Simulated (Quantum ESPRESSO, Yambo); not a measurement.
# A GW chain in Yambo: MgSe (honeycomb monolayer), part 2 of 2

Aim: the G0W0 gap of MgSe (honeycomb monolayer) on PBE, step by step.

Quantum ESPRESSO 7.5 and Yambo 5.3.0; PBE and many-body steps on it, plane waves. Known limits of the many-body steps: not at the basis limit; exchange with frozen shells missing; no spin-orbit coupling.

So far. Step 3 (Bands along the symmetry lines): The gap is 2.695 eV, as in the run before at this level. Step 4 (Empty states on the mesh, 6×6×1 mesh, 65 bands): On this mesh the gap is 2.695 eV.

### 5. Conversion and set-up

This step: Yambo 5.3.0; conversion and set-up on PBE, plane waves, norm-conserving pseudopotentials.

The states are converted to the many-body program's format and the q mesh is built.

Launch:

```
(cd o/x.save; p2y > p2y.log; mv SAVE ../..); yambo > setup.log
```

The program printed:

```text
 Yambo, version 5.3.0

 [02] CORE Variables Setup
 =========================

  [02.01] Unit cells
  ==================

  Cell kind             :  HCP
  Atoms in the cell     :  Mg  Se
  number of Mg atoms    :  1
  number of Se atoms    :  1

  List of atomic masses
  Mass of Mg    :  24.30500
  Mass of Se    :  78.97100

  List of atomic coordinates    : [cc]
  Mg1       : -0.47060E-09   4.7067       13.228      order 1
  Se1       :   4.07611   2.35334  13.22808  order 2

  Alat factors          :   8.15223   7.06003  26.45617 [a.u.]
  Direct lattice volume :   1522.68    [a.u.]
  Direct lattice vectors:  A[ 1 ]  A[ 2 ]  A[ 3 ]
   A[ 1 ]:  1.000000  0.000000  0.000000  [iru]
   8.152226  0.000000  0.000000  [cc]
   A[ 2 ]: -0.500000  1.000000  0.000000  [iru]
  -4.076113  7.060035  0.000000  [cc]
   A[ 3 ]:  0.000000  0.000000  1.000000  [iru]
    0.00000   0.00000  26.45617  [cc]

  Recip. lattice volume :  0.162903 [a.u.]
  Recip. lattice vectors:  B[ 1 ]  B[ 2 ]  B[ 3 ]
   B[ 1 ]:  1.000000  0.500000  0.000000  [iku]
   0.770732  0.444983 -0.000000  [cc]
   B[ 2 ]:  0.000000  1.000000  0.000000  [iku]
   0.000000  0.889965  0.000000  [cc]
   B[ 3 ]:  0.000000  0.000000  1.000000  [iku]
   0.000000 -0.000000  0.237494  [cc]

  [02.02] Symmetries
  ==================

  Inversion symmetry    : yes
  Spatial inversion     : no
  Inversion index       :  13
  K-space Time-reversal : yes
  Magnetic symmetries   : no
  Time-reversal derived K-space symmetries:  13  24
  Group table correct   : yes
  Symmetries units      :  [cc]

   [S  1]:   1.0000       0.0000       0.0000     -0.95676E-19   1.0000       0.0000       0.0000       0.0000       1.0000
   [S  2]:  -1.0000       0.0000       0.0000     -0.26767E-10   1.0000       0.0000       0.0000       0.0000      -1.0000
   [S  3]: -0.500000  0.866025  0.000000 -0.866025 -0.500000  0.000000  0.000000  0.000000  1.000000
[...]
[S  9]: -0.500000 -0.866025  0.000000  0.866025 -0.500000  0.000000  0.000000  0.000000 -1.000000
   [S 10]: -0.500000  0.866025  0.000000 -0.866025 -0.500000  0.000000  0.000000  0.000000 -1.000000
     [... 12 further rows ...]
   [S*23]: -0.500000 -0.866025 -0.000000 -0.866025  0.500000 -0.000000 -0.000000 -0.000000 -1.000000
   [S*24]: -0.500000  0.866025 -0.000000  0.866025  0.500000 -0.000000 -0.000000 -0.000000 -1.000000

  [02.03] Reciprocal space
  ========================

  nG shells         :   6259
  nG charge         :  141641
  nG WFs            :  20885
  nC WFs            :  17740
  G-vecs. in first 80 shells:  [ Number ]
     1    3    5    7   13   25   27   39   51
    53   65   67   79   85   97  109  111  123
   135  141  153  165  177  189  191  203  215
[...]
813   825   837   861   873   885   909   921
  ...
  Shell energy in first 80 shells:  [ mHa ]
[...]
K/Q-points units:
  rlu = crystal or reduced units; cc = cartesian coordinates; iku = interal k-units

  K [1]          [rlu]:  0.000000  0.000000  0.000000
         WF components:  17739
  K [2]          [rlu]:  0.000000  0.166667  0.000000
         WF components:  17740
  K [3]          [rlu]:  0.000000  0.333333  0.000000
         WF components:  17716
  K [4]          [rlu]:  0.000000 -0.500000  0.000000
         WF components:  17692
  K [5]          [rlu]:  0.166667  0.166667  0.000000
         WF components:  17727
  K [6]          [rlu]:  0.166667  0.333333  0.000000
         WF components:  17689
  K [7]          [rlu]:  0.333333  0.333333  0.000000
         WF components:  17730

  [02.05] Energies & Occupations
  ==============================

  [X] === General ===
  [X] Electronic Temperature                        :  0.000000  0.000000 [eV K]
  [X] Bosonic    Temperature                        :  0.000000  0.000000 [eV K]
  [X] Finite Temperature mode                       : no
  [X] El. density                                   :  0.11523E+24 [cm-3]
  [X] Fermi Level                                   : -3.283999 [eV]

  [X] === Gaps and Widths ===
  [X] Conduction Band Min                           :  2.694935 [eV]
  [X] Valence Band Max                              :  0.000000 [eV]
  [X] Filled Bands                                  :  13
  [X] Empty Bands                                   :   14   65
  [X] Direct Gap                                    :  3.212118 [eV]
  [X] Direct Gap localized at k                     :  1
  [X] Indirect Gap                                  :  2.694935 [eV]
  [X] Indirect Gap between kpts                     :   7   1
  [X] Last valence band width                       :  0.655784 [eV]
  [X] 1st conduction band width                     :  2.260939 [eV]

  E @ K [1]:  [eV]
  -74.86817 -45.58516 -45.58516 -45.48410 -45.48410 -45.45916 -41.71496 -41.59560
[...]
occ @ K [1]
[...]
E @ K [2]:  [eV]
[...]
occ @ K [2]
[...]
E @ K [3]:  [eV]
[...]
occ @ K [3]
[...]
E @ K [4]:  [eV]
[...]
occ @ K [4]
[...]
E @ K [5]:  [eV]
[...]
occ @ K [5]
[...]
E @ K [6]:  [eV]
[...]
occ @ K [6]
[...]
E @ K [7]:  [eV]
[...]
occ @ K [7]
[...]
0.000000  0.000000  0.000000  0.000000  0.000000  0.000000  0.000000  0.000000
   0.000000  0.000000  0.000000  0.000000  0.000000  0.000000  0.000000  0.000000

 [03] Transferred momenta grid and indexing
 ==========================================

 IBZ Q-points                                      :   7
 BZ  Q-points                                      :   36

 K/Q-points units:
 rlu = crystal or reduced units; cc = cartesian coordinates; iku = interal k-units

 Q [1]          [rlu]:  0.000000  0.000000  0.000000
 Q [2]          [rlu]: -0.18413E-19  0.16667       0.0000
 Q [3]          [rlu]: -0.36826E-19  0.33333       0.0000
 Q [4]          [rlu]:  0.55239E-19 -0.50000       0.0000
 Q [5]          [rlu]:  0.166667  0.166667  0.000000
 Q [6]          [rlu]:  0.166667  0.333333  0.000000
 Q [7]          [rlu]:  0.333333  0.333333  0.000000

  [03.01] X indexes
  =================

   [03.01.01] Sigma indexes
   ========================

 [06] Game Over & Game summary
```

### 6. Screening and self-energy, 6×6×1 mesh, 65 bands, screening to 74.8 eV

G0W0 replaces the xc potential by the self-energy, built once from these orbitals. Only a window of levels is corrected, while the sums run over the empty bands that the input names.

This step: G0W0 on PBE, plane waves, norm-conserving pseudopotentials.

The input, gw1.in:

```
HF_and_locXC
gw0
dyson
ppa
em1d
rim_cut
rim_w
RandQpts= 3000000
RandGvec= 100 RL
CUTGeo= "slab z"
RandGvecW= 9 RL
EXXRLvcs= 78 Ry
VXCRLvcs= 312 Ry
Chimod= "HARTREE"
% BndsRnXp
 1 | 65 |
%
NGsBlkXp= 5.5 Ry
% LongDrXp
 1 | 1 | 0 |
%
% GbndRnge
 1 | 65 |
%
DysSolver= "n"
ExtendOut
PPAPntXp= 27.21138 eV
% QPkrange
 7 | 7 | 12 | 15 |
 1 | 1 | 12 | 15 |
%
```

Launch:

```
OMP_NUM_THREADS=1 mpirun -n 4 yambo -F gw1.in -J gw1 -C gw1 > gw1.log
```

The program printed:

```text
 Yambo, version 5.3.0

 [02] CORE Variables Setup
 =========================

  [... cell, symmetries and grids as in the set-up ...]

  [02.05] Energies & Occupations
  ==============================

  [X] === General ===
  [X] Electronic Temperature                        :  0.000000  0.000000 [eV K]
  [X] Bosonic    Temperature                        :  0.000000  0.000000 [eV K]
  [X] Finite Temperature mode                       : no
  [X] El. density                                   :  0.11523E+24 [cm-3]
  [X] Fermi Level                                   : -3.283999 [eV]

  [X] === Gaps and Widths ===
  [X] Conduction Band Min                           :  2.694935 [eV]
  [X] Valence Band Max                              :  0.000000 [eV]
  [X] Filled Bands                                  :  13
  [X] Empty Bands                                   :   14   65
  [X] Direct Gap                                    :  3.212118 [eV]
  [X] Direct Gap localized at k                     :  1
  [X] Indirect Gap                                  :  2.694935 [eV]
  [X] Indirect Gap between kpts                     :   7   1
  [X] Last valence band width                       :  0.655784 [eV]
  [X] 1st conduction band width                     :  2.260939 [eV]

 [03] Transferred momenta grid and indexing
 ==========================================

 IBZ Q-points                                      :   7
 BZ  Q-points                                      :   36

 K/Q-points units:
 rlu = crystal or reduced units; cc = cartesian coordinates; iku = interal k-units

 Q [1]          [rlu]:  0.000000  0.000000  0.000000
 Q [2]          [rlu]: -0.18413E-19  0.16667       0.0000
 Q [3]          [rlu]: -0.36826E-19  0.33333       0.0000
 Q [4]          [rlu]:  0.55239E-19 -0.50000       0.0000
 Q [5]          [rlu]:  0.166667  0.166667  0.000000
 Q [6]          [rlu]:  0.166667  0.333333  0.000000
 Q [7]          [rlu]:  0.333333  0.333333  0.000000

 [04] Coloumb potential Random Integration (RIM)
 ===============================================

 Performing RIM of v_slab

  [04.01] RIM initialization
  ==========================

  * Diagonal components only detected *

  8 x (sBL volume)        :  0.036201 [a.u.]
  sBZ random points       :  3000000
  Points outside the sBZ  :  24001124
  RL volume               :  0.162903 [a.u.]
  Integrated volume       :  0.162896 [a.u.]

  [04.02] RIM integrals
  =====================

  Gamma point sphere radius             :  0.034828 [a.u.]
  Points outside the sphere             :  2398760
  [Int_sBZ(q=0) 1/q^2]*(Vol_sBZ)^(-1/3) =:  7.347876
                                 should be <:  7.795600

  Summary of Coulomb integrals for non-metallic bands |Q|[au] RIM/Bare

  Q [1] 0.100000E-4 0.942567 * Q [2] 0.148328 0.938413
  Q [5] 0.256911 1.004225 * Q [3] 0.296655 1.010275
  Q [6] 0.392438 1.013139 * Q [4] 0.444983 1.012456
  Q [7] 0.513822 1.010191
  Non-periodic chartesian directions : none
  Optical renormalization            :  26.45617 [au]
  Polarizability dimension           : length

 [05] Coloumb potential CutOffslab
 =================================

 Cut directionsZ
 Slab Cutoff:Z
 Symmetry test passed : yes

 [06] Dipoles
 ============

  [06.01] Setup: observables and procedures
  =========================================

 [07] Dynamic Dielectric Matrix (PPA)
 ====================================

 [WR./gw1//ndb.pp]---------------------------------------------------------------
  Brillouin Zone Q/K grids (IBZ/BZ)                :    7   36    7   36
  RL vectors                                       :  20899 [WF]
  Coulomb cutoff potential                         : slab z
  Electronic Temperature                           :  0.000000 [K]
  Bosonic    Temperature                           :  0.000000 [K]
  PPA    diel. fun.  energies                      : Perdew, Burke & Ernzerhof(X)+Perdew, Burke & Ernzerhof(C)
  wavefunctions                                    : Perdew, Burke & Ernzerhof(X)+Perdew, Burke & Ernzerhof(C)
  Global Gauge                                     : length
  X matrix size                                    :   411
  X band range                                     :    1   65
  X e/h energy range                               : -1.000000 -1.000000 [eV]
  X Time ordering                                  : R
  X Hxc Kernel                                     : HARTREE
  X Drude frequency                                :  0.000000  0.000000
  X poles                                          :  100.0000 [o/o]
  RL vectors in the sum                            :  20899
  [r,Vnl] included                                 : yes
  Field direction                                  :  0.707107E-5  0.707107E-5   0.00000
  BZ energy Double Grid                            : no
  BZ energy DbGd points                            : 0
  BZ Q point size factor                           : -1.000000
  X Optical Averaged directions                    : none

 [08] Local Exchange-Correlation + Non-Local Fock
 ================================================

 [VXC] Plane waves :  141641
 [EXS] Plane waves :  17751

 QP @ state[ 1 ] K range:  1  1
 QP @ state[ 1 ] b range:  12  15
 QP @ state[ 2 ] K range:   7   7
 QP @ state[ 2 ] b range:  12  15

 [xc] Functional : Perdew, Burke & Ernzerhof(X)+Perdew, Burke & Ernzerhof(C)
 [xc] LIBXC used to calculate xc functional
  PP Number of Atomic Species                      :  2
  NLCC RL compoments                               :  141641
  PP Number of Atomic Species                      :  2
  NLCC RL compoments                               :  141641

 [xc] E_xc :  -19.65812 [Ha]
      E_xc :  -39.31624 [Ry]

  Local XC kind (lXC) : Perdew, Burke & Ernzerhof(X)+Perdew, Burke & Ernzerhof(C)
  Non-Local XC kind (nlXC) : Hartree-Fock

  Corrections @ K [1] :  [eV]
 <12|nlXC|12> = -17.15462 -0.12168E-17 <12|lXC|12> = -13.24135  0.000000
 <13|nlXC|13> = -17.15463  0.14001E-16 <13|lXC|13> = -13.24135  0.000000
 <14|nlXC|14> = -4.818131  0.27259E-18 <14|lXC|14> = -8.013876 -0.94408E-16
 <15|nlXC|15> = -1.066594  0.10953E-18 <15|lXC|15> = -2.631162  0.94408E-16

  Corrections @ K [7] :  [eV]
 <12|nlXC|12> = -15.87116 -0.91810E-17 <12|lXC|12> = -11.62713 -0.23602E-16
 <13|nlXC|13> = -16.17666 -0.19152E-16 <13|lXC|13> = -12.02933  0.000000
 <14|nlXC|14> = -2.617358 -0.86498E-18 <14|lXC|14> = -6.255917  0.000000
 <15|nlXC|15> = -5.154356  0.28925E-18 <15|lXC|15> = -8.823827 -0.94408E-16

  [08.01] Hartree-Fock occupations report
  =======================================

  [Hartree-Fock] === General ===
  [Hartree-Fock] Electronic Temperature             :  0.000000  0.000000 [eV K]
  [Hartree-Fock] Bosonic    Temperature             :  0.000000  0.000000 [eV K]
  [Hartree-Fock] Finite Temperature mode            : no
  [Hartree-Fock] El. density                        :  0.11523E+24 [cm-3]
  [Hartree-Fock] Fermi Level                        : -3.283999 [eV]

  [Hartree-Fock] === Gaps and Widths ===
  [Hartree-Fock] Conduction Band Min                :  3.533160 [eV]
  [Hartree-Fock] Valence Band Max                   : -0.104632 [eV]
  [Hartree-Fock] Filled Bands                       :  13
  [Hartree-Fock] Empty Bands                        :   14   65
  [Hartree-Fock] Direct Gap                         :  4.188945 [eV]
  [Hartree-Fock] Direct Gap localized at k          :  2
  [Hartree-Fock] Indirect Gap                       :  3.637792 [eV]
  [Hartree-Fock] Indirect Gap between kpts          :   4   2
  [Hartree-Fock] Last valence band width            :  4.325823 [eV]
  [Hartree-Fock] 1st conduction band width          :  5.061272 [eV]

 [09] Dyson equation: Newton solver
 ==================================

  [09.01] RIM-W interpolation
  ===========================

  [WARNING] RIM-W works only for 2D semiconductors with slab cutoff
  Found compatible q grid: 2D
  q_min[ 1 ]:  0.16667      0.50597E-11   0.0000     [rlu]
   0.166667  0.083333  0.000000 [iku]
  q_min[ 2 ]:  0.18413E-19  0.16667       0.0000     [rlu]
   0.18413E-19  0.16667       0.0000     [iku]
  G-vectors :  13
  G-vectors loaded:  139
  Number of interpolated frequencies:  2

  Evaluating coefficients q = 0
  Evaluating coefficients q = 0

  [09.02] RIM-W integrals
  =======================

  8 x (sBL volume)        :  0.036201 [a.u.]
  sBZ random points       :  3000000
  Points outside the sBZ  :  24001124
  RL volume               :  0.162903 [a.u.]
  Integrated volume       :  0.162896 [a.u.]

  [09.03] RIM integrals
  =====================

  Comparison between head Wc = W - v averages: < Wc > [au] RIM-W/RIM

   < -Wc [Q = 1] > 0.119320E-1 0.705578E-5 * < -Wc [Q = 2] > 0.003127 0.003011
   < -Wc [Q = 3] > 0.643682E-3 0.631822E-3 * < -Wc [Q = 4] > 0.220710E-3 0.217561E-3
   < -Wc [Q = 5] > 0.927576E-3 0.910219E-3 * < -Wc [Q = 6] > 0.317759E-3 0.314071E-3
   < -Wc [Q = 7] > 0.157005E-3 0.156175E-3

  Comparison between head Wc = W - v averages: < Wc > [au] RIM-W/RIM

   < -Wc [G = 1,G`=0] > 0.119320E-1 0.705578E-5 * < -Wc [G = 2,G`=0] >-0.001042 0.000000
   < -Wc [G = 3,G`=0] >-0.001042 0.000000 * < -Wc [G = 4,G`=0] > 0.640589E-4  0.00000
   < -Wc [G = 5,G`=0] > 0.640589E-4  0.00000 * < -Wc [G = 6,G`=0] >-0.333949E-4  0.00000
   < -Wc [G = 7,G`=0] >-0.333949E-4  0.00000 * < -Wc [G = 8,G`=0] >-0.205359E-5  0.00000
   < -Wc [G = 9,G`=0] >-0.538418E-5  0.00000 * < -Wc [G = 10,G`=0] >-0.202501E-5  0.00000
   < -Wc [G = 11,G`=0] >-0.216013E-5  0.00000 * < -Wc [G = 12,G`=0] >-0.533187E-5  0.00000
   < -Wc [G = 13,G`=0] >-0.213784E-5  0.00000

 [10] G0W0 (W PPA)
 =================

 [  GW  ] Bands range     :    1   65
 [GW/PPA] G damping       :  0.100000 [eV]

 QP @ state[ 1 ] K range:  1  1
 QP @ state[ 1 ] b range:  12  15
 QP @ state[ 2 ] K range:   7   7
 QP @ state[ 2 ] b range:  12  15

  Sc/G bands                                       :    1   65
  Sc/G damping                                     :  0.100000 ev
  Sc bands terminator                              : no
  Sx RL components                                 :  17751

  QP @ state[ 1 ] K range                          :  1  1
  QP @ state[ 1 ] b range                          :  12  15
  QP @ state[ 2 ] K range                          :   7   7
  QP @ state[ 2 ] b range                          :  12  15
  GF energies kind                                 : Perdew, Burke & Ernzerhof(X)+Perdew, Burke & Ernzerhof(C)
  GF WF`s kind                                     : Perdew, Burke & Ernzerhof(X)+Perdew, Burke & Ernzerhof(C)
  Xs energies kind                                 : Perdew, Burke & Ernzerhof(X)+Perdew, Burke & Ernzerhof(C)
  Xs WF`s kind                                     : Perdew, Burke & Ernzerhof(X)+Perdew, Burke & Ernzerhof(C)

 [14] Game Over & Game summary
```

Numbers from this step:

| Property | Result |
| --- | --- |
| G0W0 gap on the points computed | 5.741 eV |
| starting gap on the mesh | 2.695 eV |
| k of the valence top | 0.3333, 0.3333, 0 |
| k of the conduction bottom | 0, 0, 0 |
| least direct G0W0 gap on the computed points | 6.070 eV |
| Z at the valence top | 0.8055 |
| Z at the conduction bottom | 0.8497 |

The gap on the mesh goes from 2.69 eV to 5.74 eV, a correction of +3.05 eV.

Limits: finite bands, cutoff and mesh; exchange with frozen shells missing; no spin-orbit coupling. v1 is the top filled band, c1 the lowest empty one. Levels before and after the correction, in eV, zero at the valence-band top of each column:

|  | conduction bottom | valence top |
| --- | --- | --- |
| Kohn-Sham | 2.69 | 0.00 |
| G0W0 | 5.74 | 0.00 |

|  | level | energy (eV) |
| --- | --- | --- |
| Kohn-Sham | Γ v2-v1 | -0.517 |
| Kohn-Sham | Γ c1 | 2.695 |
| Kohn-Sham | Γ c2 | 5.246 |
| Kohn-Sham | (0.333 0.333 0) v2 | -1.970 |
| Kohn-Sham | (0.333 0.333 0) v1 | 0.000 |
| Kohn-Sham | (0.333 0.333 0) c1 | 4.956 |
| Kohn-Sham | (0.333 0.333 0) c2 | 6.302 |
| G0W0 | Γ v2-v1 | -0.329 |
| G0W0 | Γ c1 | 5.741 |
| G0W0 | Γ c2 | 7.727 |
| G0W0 | (0.333 0.333 0) v2 | -1.919 |
| G0W0 | (0.333 0.333 0) v1 | 0.000 |
| G0W0 | (0.333 0.333 0) c1 | 8.129 |
| G0W0 | (0.333 0.333 0) c2 | 9.502 |

### 7. Where the time went

Times are wall times on the hardware named with each run, good to a factor of about two.

| step | time | memory (GiB) |
| --- | --- | --- |
| ground state | 14 s | 0.65 |
| bands along the symmetry lines | 11 s | 0.46 |
| empty states on the mesh | 16 s | 0.74 |

### 8. What came out

```
PBE gap              : 2.69 eV, indirect
G0W0 gap on the mesh : 5.74 eV
GW settings          : 6×6×1 mesh, 65 bands, screening to 74.8 eV, Godby-Needs plasmon pole
known limits         : not at the basis limit; exchange with frozen shells missing; no spin-orbit coupling
```

G0W0 moves the gap on the mesh from 2.69 eV to 5.74 eV (+3.05 eV), with Z of 0.81 and 0.85 at the edges. Only 2 of the mesh's irreducible points were corrected, so a valley elsewhere could overtake. The dearest step here is «screening and self-energy». Bands and cutoff are finite, so the gap is not at the basis limit. The miss can reach some tenths of an eV and take either sign; the mesh is an error of its own. In the G0W0 run levels were corrected at 2 k points alone, so a gap called «on the mesh» is the least over those, and an edge elsewhere would be missed. The norm-conserving file of at least one element keeps a d shell over frozen s and p shells of the same row. Exchange with those shells is missing from the self-energy, an error of 0.3 to 0.9 eV in cases checked, whose sign depends on which edge lies on those atoms. The many-body steps are scalar-relativistic: spin-orbit coupling is not in them.

[Paths, hosts, dates, memory and timing lines, banners, echoed tables and standing remarks are left out of the program output.]

[Logs are printed without paths, hosts, clocks, repeated set-up lines and the standing remarks that a program may print on its own settings, such as how far it seeks lower states.]

[Runs of the session that timed out or met a known fault of the program may be left out.]

[Hosts, paths, dates, database ids (printed as entryN), source tags and the programs' standing remarks are cut or masked in the printed files.]
